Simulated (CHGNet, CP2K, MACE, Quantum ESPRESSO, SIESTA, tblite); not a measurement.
# Pressure against volume in graphene/graphane periodic stack (74 atoms), QE, PBE+D3(BJ)

The cell holds 74 atoms: 50 C and 24 H. Its edges and angles: a = 8.834 Å, b = 8.834 Å, c = 8.340 Å, α = 90.0°, β = 90.0°, γ = 120.0°. 13 cells of graphene (a = 2.46 Å, strained -0.40 %) and 12 cells of graphane (a = 2.54 Å, +0.40 %) on one hexagonal cell, twist 16.10 deg; facing planes 2.82, 2.84 Å apart; periodic along z; displaced by a Gaussian of 0.01 Å. Regions: layer 1, 26 atoms (26 C); layer 2, 48 atoms (24 C and 24 H).

Calculated with Quantum ESPRESSO 7.5: PBE+D3(BJ); plane waves, SSSP efficiency, 45/360 Ry; k-points Γ. The unchanged cell has V0 = 7.6173 Å³ an atom and P0 = 0.326 GPa. It is scaled evenly, with fractional positions held.

| volume (Å³/atom) | pressure (GPa) |
| --- | --- |
| 7.1602 | 16.33 |
| 7.3888 | 7.768 |
| 7.8458 | -6.123 |
| 8.0743 | ? |

Task: Fit a second-order expansion in ln V to the rows given and extrapolate to the withheld row.

Worked fit:

To second order in u = ln(V/V0), P = P0 − B u + ½ B B′ u², with B the bulk modulus at V0 and B′ its pressure derivative. So v = (P − P0)/u is a line in u, with intercept −B and slope ½ B B′.

| u | v (GPa) |
| --- | --- |
| -0.0618754 | -258.610 |
| -0.0304592 | -244.327 |
| 0.0295588 | -218.155 |

With n = 3: mean u = -0.0209253, mean v = -240.364, Σ(u − ū)² = 0.0043165, Σ(u − ū)(v − v̄) = 1.9062. Slope b = 1.9062 / 0.0043165 = 441.60; intercept a = v̄ − b ū = -231.12.

So B = 231 GPa and B′ = 2b/B = 3.8. At the withheld volume u = 0.05827, v = a + b u = -205.4 GPa, and P = P0 + u v.

Prediction at 8.0743: -11.64 GPa. The run gave -11.71 GPa, so the fit is high by 0.069 GPa (0.59 % of the value).

B′ = 3.8 rests on three points. Among the rows given, the largest miss of the fit is at 7.1602, by 0.010 GPa (0.036 % of the range of the table).

Limits: Static cells at zero temperature, with the cell shape held. The cell is layered, and even scaling strains the stiff bonds in the layers as much as the soft gap between them, so this isn't its hydrostatic bulk modulus, which the soft gap would lower.

Wall times in the study that this comes from, which may hold more runs than are used here (Quantum ESPRESSO's pw.x, SCF, PBE+D3(BJ), H12C25, 74 atoms, k-mesh 1×1×1): 5 runs, 45 to 54 s each, on 2 MPI ranks of Arm Neoverse V2, shared host.

[Hosts, paths, dates, database ids (printed as entryN), source tags and the programs' standing remarks are cut or masked in the printed files.]
